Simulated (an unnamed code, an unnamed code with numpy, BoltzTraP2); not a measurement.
**LiCuI2 (invented, CuAu-ordered zincblende type): deformation potentials from strained cells**

Aim: how do the band edges of LiCuI2 (invented, CuAu-ordered zincblende type) move and split under small strains? The cell was relaxed beforehand at this level; its volume lies 11.6 % under that of the starting entry.

Calculated with the unnamed code; DFT PBEsol, scalar-relativistic, plane waves, PAW.

Most raw output is cut from this account.

**1. Set-up**

The structure is tetragonal, space group P-4m2 (No. 115). The conventional cell has a = 4.296 Å, b = 4.296 Å, c = 6.202 Å, α = 90.00°, β = 90.00°, γ = 90.00°. Nearest to Li lie 4 I at 2.71 Å. Cu has 4 I at 2.59 Å nearest. Nearest to I lie 2 Cu at 2.59 Å and 2 Li at 2.71 Å. Farther neighbours and most contacts between anions are not listed.

**2. Tight relaxation**

The runs that follow take small differences, which need a base closer to rest than an ordinary relaxation gives.

The input, input.yaml:

```yaml
crystal:
  lattice:
    - [4.2960791912, 0.0, 0.0]
    - [0.0, 4.2960791912, 0.0]
    - [0.0, 0.0, 6.2017122108]
  atoms:
    - { symbol: Li, position: [0.0, 0.0, 0.0] }
    - { symbol: Cu, position: [0.5, 0.5, 0.5] }
    - { symbol: I, position: [0.0, 0.5, 0.2673834275] }
    - { symbol: I, position: [0.5, 0.0, 0.7326165725] }
kpoints:
  mp_grid: { grid: [6, 6, 6] }
hamiltonian:
  xc: pbesol
scf:
  occupations: { method: fixed }
output:
  forces: true
  stress: true
  eigenvalues: true
relax:
  adjacent_minimum: "off"
  f_tol: 0.001
  max_steps: 60
  cell: { stress_tol: 0.01 }
```

Launch:

```console
$ dft run input.yaml --threads 2 --pin off --max-ram 5120MiB --backend cpu --events-out ev --progress --plain --runs-dir out
```

Elapsed: 20 s, on 2 threads of Intel Xeon Platinum 8559C (Emerald Rapids), shared host; peak memory 0.49 GiB; 40 s of CPU time.

Little changed from the start: no atom moved by 0.005 Å and no cell edge by 0.1 %.

Numbers from this step:

```yaml
free_energy: -21658.9311 eV
pressure: -0.001053 GPa
energy_per_atom: -5414.7328 eV
volume_per_atom: 28.65 Å³
vbm_k: 0, 0, 0
cbm_k: 0, 0, 0
gap_on_the_ground_state_mesh: 2.082 eV
direct_gap_on_the_ground_state_mesh: 2.082 eV
```

**3. Effective masses**

The curvature is taken from levels at small steps around each extremum, in 13 directions and at two step lengths.

The input, input.yaml:

```yaml
crystal:
  lattice:
    - [4.2971001835, 0.0, 0.0]
    - [0.0, 4.2971001835, 0.0]
    - [0.0, 0.0, 6.2069930768]
  atoms:
    - { symbol: Li, position: [0.0, 0.0, 0.0] }
    - { symbol: Cu, position: [0.5, 0.5, 0.5] }
    - { symbol: I, position: [0.0, 0.5, 0.2674876855] }
    - { symbol: I, position: [0.5, 0.0, 0.7325123145] }
kpoints:
  mp_grid: { grid: [6, 6, 6] }
hamiltonian:
  xc: pbesol
scf:
  occupations: { method: gaussian, width: 0.01 }
  n_extra_bands: 10
output:
  eigenvalues: true
  eigenstates:
    kpoints:
      - [0.0, 0.0, 0.0]
      - [0.005471238, 0.0, 0.0]
      - [0.0, 0.005471238, 0.0]
      - [0.0, 0.0, 0.007902989]
      - [0.003868749, 0.003868749, 0.0]
      - [0.003868749, -0.003868749, 0.0]
      - [0.003868749, 0.0, 0.005588257]
      - [0.003868749, 0.0, -0.005588257]
      [... 204 more points cut here ...]
checkpoint:
  read: start.run
  write: ck
  compress: false
  write_wavefunctions: false
  write_every: 100000
```

Run time: 19 s. Hardware: 2 threads; peak memory 0.74 GiB; 37 s of CPU time.

This step gave:

| Item | Value |
| --- | --- |
| free energy | -21658.9312 eV |
| gap | 2.082 eV |
| least direct gap at the extrema | 2.082 eV |

Principal masses from central differences at 0.008 and 0.03 1/Å; none where several bands meet, where no mass tensor could be fitted or where the gap at the point is too small for a parabola. Band extrema:

```
      band  point    k1    k2    k3  valleys in the zone  degeneracy  E - E_VBM (eV)  direct gap there (eV)  m1 (m_e)  m2 (m_e)  m3 (m_e)  DOS mass of one valley (m_e)  conductivity mass (m_e)  non-parabolicity (1/eV)
conduction      Γ     0     0     0                    1           1           2.082                  2.082     0.223     0.223      0.25                         0.232                    0.231                        -
conduction      R     0  -0.5  -0.5                    2           1           2.572                   2.91     0.207     0.325     0.624                         0.348                    0.316                        -
conduction      M  -0.5  -0.5     0                    1           2           2.959                  4.001         -         -         -                             -                        -                        -
   valence      Γ     0     0     0                    1           2               0                  2.082         -         -         -                             -                        -                        -
```

The refined gap is 2.082 eV, within a few meV of the value on the ground-state mesh. Spin–orbit coupling is left out, and with these heavy atoms it can move the edges and change the masses.

**4. Strained cell: uniform, +0.5 %**

Uniform scaling of the cell gives the volume potentials and the stiffness against it.

The cell differs from the one that the last finished run ended in (a 4.297 → 4.319 Å, b 4.297 → 4.319 Å, c 6.207 → 6.238 Å).

The input, input.yaml:

```yaml
crystal:
  lattice:
    - [4.3185856845, 0.0, 0.0]
    - [0.0, 4.3185856845, 0.0]
    - [0.0, 0.0, 6.2380280422]
  atoms:
    - { symbol: Li, position: [0.0, 0.0, 0.0] }
    - { symbol: Cu, position: [0.5, 0.5, 0.5] }
    - { symbol: I, position: [0.0, 0.5, 0.2674876855] }
    - { symbol: I, position: [0.5, 0.0, 0.7325123145] }
kpoints:
  mp_grid: { grid: [6, 6, 4] }
hamiltonian:
  xc: pbesol
scf:
  occupations: { method: gaussian, width: 0.01 }
  n_extra_bands: 8
output:
  forces: true
  stress: true
  eigenvalues: true
  eigenstates:
    kpoints: [[0.0, 0.0, 0.0], [0.0, 0.5, 0.5], [0.5, 0.0, 0.5], [0.0, 0.0, 0.0]]
  write_potential: true
  volumetric_format: npy
relax:
  adjacent_minimum: "off"
  f_tol: 0.002
  max_steps: 30
```

Wall time 13 s (2 threads); peak memory 0.5 GiB; 25 s of CPU time.

The steps of the relaxation:

```
step  energy less that of the first step (eV)  largest force component (eV/Å)
   1                                   0.0000                          0.0435
   2                                  -0.0002                          0.0277
   3                                  -0.0003                          0.0002
   4                                  -0.0003                          0.0002
```

The run keeps the 8 symmetry operations that it works with, so distortions that break them were not tested.

The relaxed structure:

```
Li Cu I
1.0
     4.31859    0.00000    0.00000
     0.00000    4.31859    0.00000
     0.00000    0.00000    6.23803
Li Cu I
1 1 2
Direct
  0.00000 0.00000 0.00000
  0.50000 0.50000 0.50000
  0.00000 0.50000 0.26875
  0.50000 0.00000 0.73125
```

From the run's Fermi level; bands 1 to 28 are filled. Levels at the listed points:

```
 k1   k2   k3  band 26 (eV)  band 27 (eV)  band 28 (eV)  band 29 (eV)  band 30 (eV)  band 31 (eV)
  0    0    0        -1.071        -1.023        -1.023         1.023         1.953          3.11
  0  0.5  0.5        -1.886         -1.37        -1.352         1.534          3.25         4.579
0.5    0  0.5        -1.886         -1.37        -1.352         1.534          3.25         4.579
  0    0    0        -1.071        -1.023        -1.023         1.023         1.953          3.11
```

The pressure is -0.38 GPa.

From the first step to the last the energy fell by 0.000 eV, and the largest move was 0.008 Å (I4 and 1 other atom alike).

**5. Strained cell: uniform, -0.5 %**

The same strain reversed: the difference of the two runs gives the linear term.

The cell differs from the one that the last finished run ended in (a 4.319 → 4.276 Å, b 4.319 → 4.276 Å, c 6.238 → 6.176 Å).

input.yaml: that of step 4 with these lines changed.

```diff
@@ -2,5 +2,5 @@
   lattice:
-    - [4.3185856845, 0.0, 0.0]
-    - [0.0, 4.3185856845, 0.0]
-    - [0.0, 0.0, 6.2380280422]
+    - [4.2756146826, 0.0, 0.0]
+    - [0.0, 4.2756146826, 0.0]
+    - [0.0, 0.0, 6.1759581115]
   atoms:
```

The job ended after 12 s (2 threads; peak memory 0.51 GiB).

Step by step:

```
step  energy less that of the first step (eV)  largest force component (eV/Å)
   1                                   0.0000                          0.0462
   2                                  -0.0002                          0.0261
   3                                  -0.0004                          0.0000
   4                                  -0.0004                          0.0001
```

The run keeps the 8 symmetry operations that it works with, so distortions that break them were not tested.

The relaxed structure:

```xyz
4
Lattice="4.2756 0.0000 0.0000 0.0000 4.2756 0.0000 0.0000 0.0000 6.1760" Properties=species:S:1:pos:R:3 pbc="T T T"
Li    0.0000    0.0000    0.0000
Cu    2.1378    2.1378    3.0880
I     0.0000    2.1378    1.6444
I     2.1378    0.0000    4.5316
```

From the run's Fermi level; bands 1 to 28 are filled. Levels at the listed points:

```
 k1   k2   k3  band 26 (eV)  band 27 (eV)  band 28 (eV)  band 29 (eV)  band 30 (eV)  band 31 (eV)
  0    0    0        -1.122        -1.059        -1.059         1.059         1.881         3.103
  0  0.5  0.5        -1.956        -1.441        -1.406         1.528         3.271         4.573
0.5    0  0.5        -1.956        -1.441        -1.406         1.528         3.271         4.573
  0    0    0        -1.122        -1.059        -1.059         1.059         1.881         3.103
```

The pressure is 0.41 GPa.

From the first step to the last the energy fell by 0.000 eV, and the largest move was 0.008 Å (I3 and 1 other atom alike).

**6. Strained cell: along x, +0.5 %**

A stretch along x gives the potentials and stresses for that axis.

The cell differs from the one that the last finished run ended in (a 4.276 → 4.319 Å, b 4.276 → 4.297 Å, c 6.176 → 6.207 Å).

input.yaml: that of step 5 with these lines changed.

```diff
@@ -2,5 +2,5 @@
   lattice:
-    - [4.2756146826, 0.0, 0.0]
-    - [0.0, 4.2756146826, 0.0]
-    - [0.0, 0.0, 6.1759581115]
+    - [4.3185856845, 0.0, 0.0]
+    - [0.0, 4.2971001835, 0.0]
+    - [0.0, 0.0, 6.2069930768]
   atoms:
```

Run time: 18 s. Hardware: 2 threads; peak memory 0.52 GiB.

Step by step:

```
step  energy less that of the first step (eV)  largest force component (eV/Å)
   1                                   0.0000                          0.0286
   2                                  -0.0001                          0.0122
   3                                  -0.0001                          0.0065
   4                                  -0.0001                          0.0002
```

Forces are held to the 4 operations that the run works with; a distortion that breaks them can't arise in this run.

Final coordinates:

```
Li Cu I
1.0
     4.31859    0.00000    0.00000
     0.00000    4.29710    0.00000
     0.00000    0.00000    6.20699
Li Cu I
1 1 2
Cartesian
  0.0000 0.0000 -0.0029
  2.1593 2.1486 3.1002
  0.0000 2.1486 1.6658
  2.1593 0.0000 4.5475
```

From the run's Fermi level; bands 1 to 28 are filled. Levels at the listed points:

```
 k1   k2   k3  band 26 (eV)  band 27 (eV)  band 28 (eV)  band 29 (eV)  band 30 (eV)  band 31 (eV)
  0    0    0        -1.086        -1.044        -1.031         1.031         1.922           3.1
  0  0.5  0.5        -1.906        -1.388        -1.382         1.516         3.253         4.575
0.5    0  0.5        -1.916        -1.392        -1.365         1.546         3.263         4.596
  0    0    0        -1.086        -1.044        -1.031         1.031         1.922           3.1
```

**7. Strained cell: along x, -0.5 %**

The cell differs from the one that the last finished run ended in (a 4.319 → 4.276 Å).

input.yaml: that of step 6 with these lines changed.

```diff
@@ -2,3 +2,3 @@
   lattice:
-    - [4.3185856845, 0.0, 0.0]
+    - [4.2756146826, 0.0, 0.0]
     - [0.0, 4.2971001835, 0.0]
```

Elapsed: 18 s, on 2 threads; peak memory 0.54 GiB.

The steps of the relaxation:

```
step  energy less that of the first step (eV)  largest force component (eV/Å)
   1                                   0.0000                          0.0298
   2                                  -0.0001                          0.0133
   3                                  -0.0001                          0.0066
   4                                  -0.0001                          0.0010
```

The run keeps the 4 symmetry operations that it works with, so distortions that break them were not tested.

Final coordinates:

```xyz
4
Lattice="4.2756 0.0000 0.0000 0.0000 4.2971 0.0000 0.0000 0.0000 6.2070" Properties=species:S:1:pos:R:3 pbc="T T T"
Li    0.0000    0.0000    0.0029
Cu    2.1378    2.1486    3.1069
I     0.0000    2.1486    1.6550
I     2.1378    0.0000    4.5457
```

From the run's Fermi level; bands 1 to 28 are filled. Levels at the listed points:

```
 k1   k2   k3  band 26 (eV)  band 27 (eV)  band 28 (eV)  band 29 (eV)  band 30 (eV)  band 31 (eV)
  0    0    0        -1.112        -1.056        -1.044         1.044         1.906         3.109
  0  0.5  0.5        -1.941        -1.429        -1.381         1.541         3.262         4.572
0.5    0  0.5        -1.931        -1.424        -1.399         1.511         3.252         4.551
  0    0    0        -1.112        -1.056        -1.044         1.044         1.906         3.109
```

First to last step the energy falls by 0.000 eV; the largest move, 0.005 Å, is that of I3.

**8. Strained cell: along z, +0.5 %**

A stretch along z gives the potentials and stresses for that axis.

The cell differs from the one that the last finished run ended in (a 4.276 → 4.297 Å, c 6.207 → 6.238 Å).

input.yaml: that of step 7 with these lines changed.

```diff
@@ -2,5 +2,5 @@
   lattice:
-    - [4.2756146826, 0.0, 0.0]
+    - [4.2971001835, 0.0, 0.0]
     - [0.0, 4.2971001835, 0.0]
-    - [0.0, 0.0, 6.2069930768]
+    - [0.0, 0.0, 6.2380280422]
   atoms:
```

The job ended after 10 s (2 threads; peak memory 0.5 GiB).

From the run's Fermi level; bands 1 to 28 are filled. Levels at the listed points:

```
 k1   k2   k3  band 26 (eV)  band 27 (eV)  band 28 (eV)  band 29 (eV)  band 30 (eV)  band 31 (eV)
  0    0    0        -1.096        -1.035        -1.035         1.035         1.937          3.12
  0  0.5  0.5         -1.91        -1.405        -1.368          1.53         3.249         4.556
0.5    0  0.5         -1.91        -1.405        -1.368          1.53         3.249         4.556
  0    0    0        -1.096        -1.035        -1.035         1.035         1.937          3.12
```

**9. Strained cell: along z, -0.5 %**

The cell differs from the one that the last finished run ended in (c 6.238 → 6.176 Å).

input.yaml: that of step 8 with these lines changed.

```diff
@@ -4,3 +4,3 @@
     - [0.0, 4.2971001835, 0.0]
-    - [0.0, 0.0, 6.2380280422]
+    - [0.0, 0.0, 6.1759581115]
   atoms:
```

Wall time 10 s (2 threads); peak memory 0.49 GiB; 20 s of CPU time.

From the run's Fermi level; bands 1 to 28 are filled. Levels at the listed points:

```
 k1   k2   k3  band 26 (eV)  band 27 (eV)  band 28 (eV)  band 29 (eV)  band 30 (eV)  band 31 (eV)
  0    0    0        -1.096        -1.047        -1.047         1.047         1.898         3.094
  0  0.5  0.5        -1.931        -1.404        -1.389         1.533         3.272         4.598
0.5    0  0.5        -1.931        -1.404        -1.389         1.533         3.272         4.598
  0    0    0        -1.096        -1.047        -1.047         1.047         1.898         3.094
```

**10. Deformation potentials**

Levels of different cells share no zero. Differences between bands need none; single edges are taken against the potential at the nuclei and a deep semicore band.

This step: DFT PBEsol, scalar-relativistic, plane waves, PAW (unnamed code with numpy post-processing).

Numbers from this step:

```yaml
modulus_for_uniform_scaling_voigt: 26.6 GPa
conduction_volume_potential: -4.876 eV, from the deepest semicore band
valence_volume_potential: -2.471 eV, from the deepest semicore band
longitudinal_constants: 45.8, 45.8, 33.2 GPa, along x, y and z of the run's Cartesian frame, ions relaxed
bulk_modulus: 26.5 GPa
volume_deformation_potential_of_the_gap: -2.405 eV, dE_gap/dlnV
```

Central differences at +-0.005; hydro per unit volume strain; mean over a degenerate set; potential at the nuclei: smooth potential under a Gaussian of 0.2 Å, mean over atoms; neither reference gives absolute potentials; axial rows are left out, since a level close to the edge can cross it under strain. Deformation, by row:

```
strain        band  point  kx (Å⁻¹)  ky (Å⁻¹)  kz (Å⁻¹)  dE/d(strain), from the electrostatic potential at the nuclei (eV)  the same from the deepest semicore band (eV)  lowest branch less the mean (eV)  highest branch less the mean (eV)
 hydro  conduction      Γ         0         0         0                                                             -3.186                                        -4.876                                 -                                  -
 hydro  conduction      R         0    -0.731    -0.506                                                             -1.781                                        -3.471                                 -                                  -
 hydro     valence      Γ         0         0         0                                                             -0.781                                        -2.471                                 0                                  0
```

One per cent more volume, by uniform scaling, moves the gap of 2.08 eV by -24 meV.

**11. What came out**

```yaml
modulus_for_uniform_scaling_voigt: 26.6 GPa
conduction_volume_potential: -4.876 eV, from the deepest semicore band
valence_volume_potential: -2.471 eV, from the deepest semicore band
longitudinal_constants: 45.8, 45.8, 33.2 GPa, along x, y and z of the run's Cartesian frame, ions relaxed
bulk_modulus: 26.5 GPa
volume_deformation_potential_of_the_gap: -2.405 eV, dE_gap/dlnV
```

The gap changes by -2.40 eV per unit of uniform volume strain; no pressure coefficient is given, since the simple scheme used here fails for monoclinic and triclinic cells, for very soft cells and where levels near the edge can cross. Uniform shrinking of the cell opens the gap. Differences between bands need no reference. Shifts of a single edge depend on the reference, and neither one used here is absolute. Spin–orbit coupling is left out, which can shift and split bands of the heavier elements. The structure was built on a prototype and is not known to exist; its stability against other structures was not tested.

[Launcher and loader lines and one remark on files are left out of these logs.]

[Logs are printed without paths, hosts, clocks, repeated set-up lines and the standing remarks that a program may print on its own settings, such as how far it seeks lower states.]

[Hosts, paths, dates, database ids (printed as entryN), source tags and the programs' standing remarks are cut or masked in the printed files.]
